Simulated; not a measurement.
Entries from a set of simulations; values are calculated unless marked as measured.

```cif
data_zrse2
_symmetry_space_group_name_H-M 'P 1'
_symmetry_Int_Tables_number 1
_cell_length_a 3.7449
_cell_length_b 3.7449
_cell_length_c 49.2492
_cell_angle_alpha 90.000
_cell_angle_beta 90.000
_cell_angle_gamma 120.000
_cell_volume 598.16
loop_
_atom_site_label
_atom_site_type_symbol
_atom_site_fract_x
_atom_site_fract_y
_atom_site_fract_z
_atom_site_occupancy
Se1 Se 0.66667 0.33333 0.40610 1
Zr2 Zr 0.00000 0.00000 0.43856 1
Se3 Se 0.33333 0.66667 0.47094 1
Se4 Se 0.66667 0.33333 0.52906 1
Zr5 Zr 0.00000 0.00000 0.56144 1
Se6 Se 0.33333 0.66667 0.59390 1
_calc_subject 'The 1T-ZrSe2 bilayer (AA) between two gates'
_calc_method 'plane-wave DFT, PBE-D3(BJ), built-in PAW (and 1 further level or step)'
_calc_program 'unnamed code'
_calc_settings_of_one_run 'cutoff 420 eV, 24×24×1 k-mesh, Fermi-Dirac occupations, smearing width 0.02585 eV, 2 layers, stack 1T-ZrSe2 bilayer (AA), gates two, opposite, displacement field 0, PAW set soft 2, distance from the layer to a gate 5 Å'
_calc_cost '9 runs, 22 min in all on 4 threads of Intel Xeon Platinum 8488C (Sapphire Rapids), shared host (the runs of this entry)'
_calc_notes 'The program’s warnings: xc potential rough in thin density. Spin-orbit coupling is left out.'
_calc_gap_with_uncharged_gates '0.267 eV'
_calc_electrostatic_distance_between_the_gates '8.62 Å'
_calc_geometric_distance_between_the_gates '19.2 Å'
_calc_gap_at_3p62_v_nm '0.121 eV'
```

[Logs are printed without paths, hosts, clocks, repeated set-up lines and the standing remarks that a program may print on its own settings, such as how far it seeks lower states.]

[Hosts, paths, dates, database ids (printed as entryN), source tags and the programs' standing remarks are cut or masked in the printed files.]

[Maps of the electrostatic potential energy from the program leave out the sawtooth potential of an applied field or a dipole correction, so their vacuum need not be flat; planar profiles and work functions include it.]
